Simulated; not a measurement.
Computed results, one entry a study.

### Simulated STM of Pt(100)-(3x1)-I, hollow site

The cell holds 13 atoms: 12 Pt and 1 I. Its edges and angles: a = 8.316 Å, b = 2.772 Å, c = 24.886 Å, α = 90.0°, β = 90.0°, γ = 90.0°. Vacuum lies along c.

| Quantity | Value |
| --- | --- |
| method | plane-wave DFT, PBE-D3(BJ), built-in PAW; Tersoff-Hamann images (and 1 further level or step) |
| program | unnamed code |
| settings of one run | cutoff 420 eV, 8×22×1 k-mesh, Fermi-Dirac occupations, smearing width 0.05 eV, surface Pt(100)-(3x1)-I, hollow site, biases (-0.1, -0.5, -1, 0.1, 0.5, 1) V, heights (3.5) Å, PAW set soft 2 |
| cost | 4 runs, 6.2 min in all on 4 threads of Intel Xeon Platinum 8223CL at 3.00GHz (Skylake/Cascade Lake), shared host (the runs of this entry) |
| notes | The program’s warnings: xc potential rough in thin density. Windows of 0.1 eV or less hold few states of the mesh, so their images are sensitive to sampling. The in-plane cell was held at the value typed in, not relaxed. Spin-orbit coupling is left out, which matters for the bands of elements this heavy. |
| work function | 4.26 eV |
| filled states, sample bias -0.1 V, setpoint the mean density at 3.5 Å | corrugation 2.1 Å, highest over I |
| filled states, sample bias -0.5 V, setpoint the mean density at 3.5 Å | corrugation 2.0 Å, highest over I |
| filled states, sample bias -1 V, setpoint the mean density at 3.5 Å | corrugation 1.9 Å, highest over I |
| empty states, sample bias +0.1 V, setpoint the mean density at 3.5 Å | corrugation 2.0 Å, highest over I |
| empty states, sample bias +0.5 V, setpoint the mean density at 3.5 Å | corrugation 2.3 Å, highest over I |
| empty states, sample bias +1 V, setpoint the mean density at 3.5 Å | corrugation 2.2 Å, highest over I |

The bright spots lie over I in the filled states and over I in the empty states, with corrugations from 1.9 to 2.3 Å. Between 3 and 5 Å the density falls as exp(−2κz) with κ from 1.09 to 1.26 Å⁻¹, so the current drops by a factor of 8.8 to 12 per ångström.

[Hosts, paths, dates, database ids (printed as entryN), source tags and the programs' standing remarks are cut or masked in the printed files.]
